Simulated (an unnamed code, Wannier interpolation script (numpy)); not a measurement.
# Spin Hall response of 1T PdTe2 monolayer

Aim: the intrinsic spin Hall conductivity of 1T PdTe2 monolayer and its change with filling.

Program: the unnamed code. Level of theory: PBE, plane waves, spinors with spin–orbit coupling; Wannier interpolation. Results are calculated unless marked as measured.

## 1. Starting point

The cell holds 3 atoms: 1 Pd and 2 Te. Its edges and angles: a = 3.800 Å, b = 3.800 Å, c = 16.200 Å, α = 90.0°, β = 90.0°, γ = 120.0°. own sheet built from covalent radii, 13 A of vacuum; start for a relaxation. Vacuum lies along c.

Structure file:

```cif
data_structure
_symmetry_space_group_name_H-M 'P 1'
_symmetry_Int_Tables_number 1
_cell_length_a 3.8004
_cell_length_b 3.8004
_cell_length_c 16.2000
_cell_angle_alpha 90.000
_cell_angle_beta 90.000
_cell_angle_gamma 120.000
_cell_volume 202.63
loop_
_atom_site_label
_atom_site_type_symbol
_atom_site_fract_x
_atom_site_fract_y
_atom_site_fract_z
_atom_site_occupancy
Pd1 Pd 0.00000 0.00000 0.50000 1
Te2 Te 0.33333 0.66667 0.59866 1
Te3 Te 0.66667 0.33333 0.40134 1
```

 

## 2. Coarse relaxation

The built sheet is only a guess, so atoms and in-plane cell are relaxed first, cheaply: no spin–orbit coupling and a coarse mesh. The height of the cell is held.

Contents of input.yaml:

```yaml
crystal:
  lattice:
    - [3.80044, 0.0, 0.0]
    - [-1.90022, 3.291278, 0.0]
    - [0.0, 0.0, 16.2]
  atoms:
    - { symbol: Pd, position: [0.0, 0.0, 0.5] }
    - { symbol: Te, position: [0.33333333, 0.66666667, 0.59866131] }
    - { symbol: Te, position: [0.66666667, 0.33333333, 0.40133869] }
kpoints:
  mp_grid: { grid: [5, 5, 1] }
scf:
  occupations: { method: fermi_dirac, width: 0.05 }
  max_iter: 100
  lower_state_search: "off"
hamiltonian:
  xc: pbe
  pseudopotentials: { kind: paw, paw: { folder: soft_1 } }
relax:
  adjacent_minimum: "off"
  f_tol: 0.05
  max_steps: 40
  cell: { fix: [c, alpha, beta] }
```

Command:

```console
> dft run input.yaml --threads 4 --pin off --max-ram 10240MiB --backend cpu --events-out ev --progress --plain --runs-dir out
```

Numbers of over 12 decimals in the logs are rounded to 6 here.

What it wrote:

```text
Engine: dft, x86_64-unknown-linux-gnu
Pseudopotentials: kind: paw
Pseudopotential: Pd, paw, valence charge 18, recommended cutoff 420 eV (normal), soft_1/Pd.paw
Pseudopotential: Te, paw, valence charge 16, recommended cutoff 420 eV (normal), soft_1/Te.paw
Functional definition: PBE
  parameter kappa = 0.804
  parameter beta = 0.066725
  exchange = pbe_x(kappa = kappa, mu = beta*pi^2/3)
[...]
F+E_penalty+E_count = -20933.66179720 eV   max|allowed force component| = 3.781e-3 eV/Å   (the final SCF, on the basis selected at the relaxed cell)
  cell:  # Å, volume = 228.1593 Å³
    - [4.032704, 0, 0]
    - [-2.016352, 3.492424, 0]
    - [0, 0, 16.2]
  atoms:
    - { symbol: Pd, position: [0, 0, 0.5] }
    - { symbol: Te, position: [0.333333, 0.666667, 0.585283] }
    - { symbol: Te, position: [0.666667, 0.333333, 0.414717] }
[key lines of the parts left out:]
SCF converged after 6 iterations
Free energy (F): -20933.661797 eV
Fermi energy:    1.031764 eV
P = ⅓ Tr σ = 0.0009 GPa (0.009 kbar)
```

Wall time 2.7 s (4 threads of Intel Xeon Platinum 8559C (Emerald Rapids), shared host); peak memory 0.56 GiB.

Step by step:

```csv
step,energy less that of the first step (eV),largest force component (eV/Å),pressure (GPa),volume (Å³)
1,0.0000,0.2925,0.09,202.63
2,-0.1160,0.1706,0.98,214.88
3,-0.1147,0.4979,0.46,235.69
4,-0.1614,0.0070,0.03,227.30
5,-0.1615,0.0043,0.00,228.16
6*,-0.1632,0.0038,0.00,228.16
```

Relaxation steps marked * repeat the geometry before them on a plane-wave basis chosen anew for their cell, so energy and pressure can jump there.

The run keeps the 12 symmetry operations that it works with, so distortions that break them were not tested.

```csv
cell as run,before,after,change
a (Å),3.800,4.033,+6.1 %
b (Å),3.800,4.033,+6.1 %
```

The atoms that moved most (Å, along periodic axes as changes of fractional coordinates times the final cell, across vacuum about the mean position):

```csv
atom,dx,dy,dz,length
Te3,0.000,0.000,0.217,0.217
Te2,0.000,0.000,-0.217,0.217
```

The relaxed structure:

```cif
data_structure
_symmetry_space_group_name_H-M 'P 1'
_symmetry_Int_Tables_number 1
_cell_length_a 4.0327
_cell_length_b 4.0327
_cell_length_c 16.2000
_cell_angle_alpha 90.000
_cell_angle_beta 90.000
_cell_angle_gamma 120.000
_cell_volume 228.16
loop_
_atom_site_label
_atom_site_type_symbol
_atom_site_fract_x
_atom_site_fract_y
_atom_site_fract_z
_atom_site_occupancy
Pd1 Pd 0.00000 0.00000 0.50000 1
Te2 Te 0.33333 0.66667 0.58528 1
Te3 Te 0.66667 0.33333 0.41472 1
```

## 3. Relaxation

A finer mesh and a tighter force limit carry the relaxation on; a new start also renews the basis for the changed cell.

input.yaml, the sections that differ from step 2:

```yaml
crystal:
  lattice:
    - [4.0327036257, 0.0, 0.0]
    - [-2.0163518128, 3.4924237858, 0.0]
    - [0.0, 0.0, 16.2]
  atoms:
    - { symbol: Pd, position: [0.0, 0.0, 0.5] }
    - { symbol: Te, position: [0.3333333333, 0.6666666667, 0.5852833905] }
    - { symbol: Te, position: [0.6666666667, 0.3333333333, 0.4147166095] }
kpoints:
  mp_grid: { grid: [7, 7, 1] }
relax:
  adjacent_minimum: "off"
  f_tol: 0.01
  max_steps: 60
  cell: { fix: [c, alpha, beta] }
# scf, hamiltonian: as in step 2
```

What it wrote:

```text
[...]
Crystal: 3 atoms, lattice volume = 228.159 Å³
Basis set: ecut = 420 eV, 4495 PW (Γ), exchange–correlation on 54×54×240 points (8 copies of the dense FFT grid, shifted against one another)
Bands: 30, of which v1, the nominal top of the filled ones, is band 25 counted from 1 (24 counted from 0)
Symmetry: 12 space group operations
[...]
k-points: 8 of 49
[...]
0.000000       0.000000      -0.000435
  P = ⅓ Tr σ = -0.0061 GPa (-0.061 kbar)
--- Relaxed structure (3 steps of the walk, 2 accepted, 1 SCFs on fresh bases) ---
[...]
cell:  # Å, volume = 227.8618 Å³
    - [4.030074, -2.884855625134641e-11, 0]
    - [-2.015037, 3.490146, 0]
    - [0, 0, 16.2]
  atoms:
    - { symbol: Pd, position: [0, 0, 0.5] }
    - { symbol: Te, position: [0.333333, 0.666667, 0.585036] }
    - { symbol: Te, position: [0.666667, 0.333333, 0.414964] }
[key lines of the parts left out:]
SCF converged after 6 iterations
Free energy (F): -20933.745204 eV
Fermi energy:    1.089951 eV
```

Elapsed: 2.2 s, on 4 threads; peak memory 0.58 GiB; 7.4 s of CPU time.

Little changed from the start: no atom moved by 0.005 Å and no cell edge by 0.1 %.

## 4. Self-consistent run

A spin Hall current needs spin–orbit coupling here, so the states are spinors from the start. The run fixes the density and the energy scale for the windows of the Wannier step. A path through the zone is solved too, as a test for the model.

Contents of input.yaml:

```yaml
crystal:
  lattice:
    - [4.0300736801, 0.0, 0.0]
    - [-2.01503684, 3.4901461861, 0.0]
    - [0.0, 0.0, 16.2]
  atoms:
    - { symbol: Pd, position: [0.0, 0.0, 0.5] }
    - { symbol: Te, position: [0.3333333333, 0.6666666667, 0.5850361312] }
    - { symbol: Te, position: [0.6666666667, 0.3333333333, 0.4149638688] }
kpoints:
  mp_grid: { grid: [6, 6, 1] }
  band_path:
    path:
      - [0.0, 0.0, 0.0]
      - [0.5, 0.0, 0.0]
      - [0.3333333333, 0.3333333333, 0.0]
      - [0.0, 0.0, 0.0]
    npoints: 15
scf:
  occupations: { method: fermi_dirac, width: 0.05 }
  n_extra_bands: 8
  max_iter: 120
  lower_state_search: "off"
hamiltonian:
  xc: pbe
  pseudopotentials: { kind: paw_fr, paw: { folder: soft_1 } }
magnetization:
  noncollinear: true
  spin_orbit: true
output:
  write_bands: true
  eigenvalues: true
checkpoint:
  write: ck
```

What it wrote:

```text
[...]
non-collinear run that drives no moment, with spin-orbit: no starting moment large enough to seed its density (crystal.atoms[].spin), no starting occupations that ask for one, no magnetisation constraint and no magnetic field, so the semilocal B_xc is pinned to zero
Crystal: 3 atoms, lattice volume = 227.862 Å³
Basis set: ecut = 420 eV, 4471 PW (Γ)
Bands: 58, of which v1, the nominal top of the filled ones, is band 50 counted from 1 (49 counted from 0)
Symmetry: 12 space group operations + 12 with time reversal
[...]
k-points: 7 of 36
Projection manifold: j_resolved (fully-relativistic pseudo-atomic orbitals)
[...]
SCF iter   1: F=—  HF=-20944.604410 eV  |F-HF|=—  |Δ(HF+E_count)|=         —  Δρ=8.53e-2  dr2=2.56e1  dr2_m=0.00e0 (ungated)  ethr=3.10e-3  |M|=0.00e0 ∫|m|=0.00e0 μB  |m|>n=0.0e0 m-floor=0.0e0 τ_xc=0.0e0  β_m=0.30  ⟨swp⟩=13.4  Hψ=1231  notcnv=0
[...]
spin=Noncollinear: Resta preconditioning applied to the charge; magnetization (m_x, m_y, m_z) channels mix plain (no charge-response kernel on spin).
SCF iter   2: F=—  HF=-20941.508375 eV  |F-HF|=—  |Δ(HF+E_count)|=    3.10e0  Δρ=2.49e-2  dr2=1.66e0  dr2_m=0.00e0 (ungated)  ethr=3.10e-3  |M|=0.00e0 ∫|m|=0.00e0 μB  |m|>n=0.0e0 m-floor=0.0e0 τ_xc=0.0e0  β_m=0.62  ⟨swp⟩=4.1  Hψ=545  notcnv=0  defer=10
[...]
spin=Noncollinear: LDOS preconditioning applied to the charge; magnetization (m_x, m_y, m_z) channels mix plain (no charge-response kernel on spin).
SCF iter   3: F=—  HF=-20941.230570 eV  |F-HF|=—  |Δ(HF+E_count)|=   2.78e-1  Δρ=5.63e-3  dr2=3.89e-2  dr2_m=0.00e0 (ungated)  ethr=3.10e-3  |M|=0.00e0 ∫|m|=0.00e0 μB  |m|>n=0.0e0 m-floor=0.0e0 τ_xc=0.0e0  β_m=0.74  ⟨swp⟩=3.1  Hψ=319  notcnv=0  defer=2
[...]
SCF iter   8: F=-20941.227215 eV  HF=-20941.227215 eV  |F-HF|=2.08e-8  |Δ(HF+E_count)|=   1.62e-6  Δρ=5.84e-6  dr2=7.09e-8  dr2_m=0.00e0 (ungated)  ethr=2.00e-10  |M|=0.00e0 ∫|m|=0.00e0 μB  |m|>n=0.0e0 m-floor=0.0e0 τ_xc=0.0e0  ⟨swp⟩=7.1  Hψ=866  notcnv=0
SCF 1 converged in 8 iterations: F = -20941.227215 eV  dr2 = 7.09e-8
[...]
NSCF: frozen V_eff on 46 k-points
SCF converged after 8 iterations
Magnetization: |M| = 0.0000 μB,  M = (+0.0000, +0.0000, +0.0000) μB
Absolute magnetization: 0.0000 μB (∫|m|)
  site 0: m = (+0.0000, +0.0000, +0.0000) μB, |m| = 0.0000 μB  (R = 1.12 Å)
  site 1: m = (+0.0000, +0.0000, +0.0000) μB, |m| = 0.0000 μB  (R = 1.12 Å)
  site 2: m = (+0.0000, +0.0000, +0.0000) μB, |m| = 0.0000 μB  (R = 1.12 Å)
Free energy (F): -20941.227215 eV
[...]
Internal energy: -20941.218574 eV  (E = F + TS)
E sigma→0 (E₀):  -20941.222895 eV
Entropy (-TS):   -0.008640 eV (-2.880 meV/atom)
Fermi energy:    1.268301 eV
[...]
--- Band table (eV; the first three rows and the last of 7) ---
  k-point 0: bands = [... 46 lower, 0.8399, 0.8399, 1.2648, 1.2648, 2.3567, 2.3567, 2.7963, 2.7963, ... 4 higher]
  k-point 1: bands = [... 46 lower, 0.3970, 0.3970, 0.8096, 0.8096, 1.4384, 1.4384, 2.4412, 2.4412, ... 4 higher]
  k-point 2: bands = [... 46 lower, -0.6076, -0.6076, -0.0152, -0.0152, 1.5707, 1.5707, 2.4238, 2.4238, ... 4 higher]
  k-point 6: bands = [... 46 lower, -1.0838, -1.0838, -0.9993, -0.9993, 1.4584, 1.4584, 1.6034, 1.6034, ... 4 higher]
```

Elapsed: 12 s, on 4 threads; peak memory 1.2 GiB.

Read from the output:

```yaml
fermi_energy: 1.268 eV
```

The run, held to time reversal, converged; its Fermi energy lies at 1.27 eV on this program's zero.

## 5. Topological invariants

The run restarts from the converged density, follows the filled states over planes of the zone, and reads parities where the symmetry of the state allows it.

input.yaml, the sections that differ from step 4:

```yaml
kpoints:
  mp_grid: { grid: [6, 6, 1] }
checkpoint:
  read: ck
output:
  topological_invariants: true
# crystal, scf, hamiltonian, magnetization: as in step 4
```

What it wrote:

```text
[...]
Crystal: 3 atoms, lattice volume = 227.862 Å³
Basis set: ecut = 420 eV, 4471 PW (Γ)
Bands: 58, of which v1, the nominal top of the filled ones, is band 50 counted from 1 (49 counted from 0)
Symmetry: 12 space group operations + 12 with time reversal
[...]
k-points: 7 of 36
[...]
--- Topological invariants of the lowest 50 bands, as many as the electrons (of this functional, at the state reached) ---
  two sampled axes: the sheet's index is ν = 0
  bands 50 and 51 are separated throughout the plane, as estimated from the states at the SCF's k-points
  smallest direct gap kept (no minimum is searched for): 0.4507 eV, known to 9.3e-4 eV, at k = (0.2083, 0.7917, 0.0000) in reciprocal vectors
  plane       ν
  k3 = 0      0
[key lines of the parts left out:]
Converged-ψ floor refinement (derivative, response, wavefunction or occupation consumer): ⟨swp⟩=8.0  Hψ=1839  notcnv=0
SCF converged after 3 iterations
Magnetization: |M| = 0.0000 μB,  M = (+0.0000, +0.0000, +0.0000) μB
Free energy (F): -20941.227215 eV
Fermi energy:    1.268325 eV
```

Run time: 11 s. Hardware: 4 threads; peak memory 1.3 GiB.

Planes of the zone:

```csv
normal,place,result
b3,centre,ν = 0
```

Odd-parity filled bands at the time-reversal-invariant points:

```csv
k,odd bands
"(0.0, 0.0, 0.0)",24
"(0.0, 0.5, 0.0)",24
"(0.5, 0.0, 0.0)",24
"(0.5, 0.5, 0.0)",24
```

The Z₂ index is 0: no edge states are protected by time reversal. But these bands overlap the next ones in energy by 0.05 eV, so the system conducts: the index belongs to the lowest 50 bands, and no quantised response follows.

[end of part 1 of 2]

[Logs and program files are shortened in this print: banners, set-up blocks, solver, clock and traceback lines can be left out without a mark of their own.]

[Logs are printed without paths, hosts, clocks, repeated set-up lines and the standing remarks that a program may print on its own settings, such as how far it seeks lower states.]

[Hosts, paths, dates, database ids (printed as entryN), source tags and the programs' standing remarks are cut or masked in the printed files.]

[Where a cell is said to come from a database of computed structures, the database is the Materials Project.]

[Lattice constants of own cells that a recipe calls measured were typed without a cited source.]
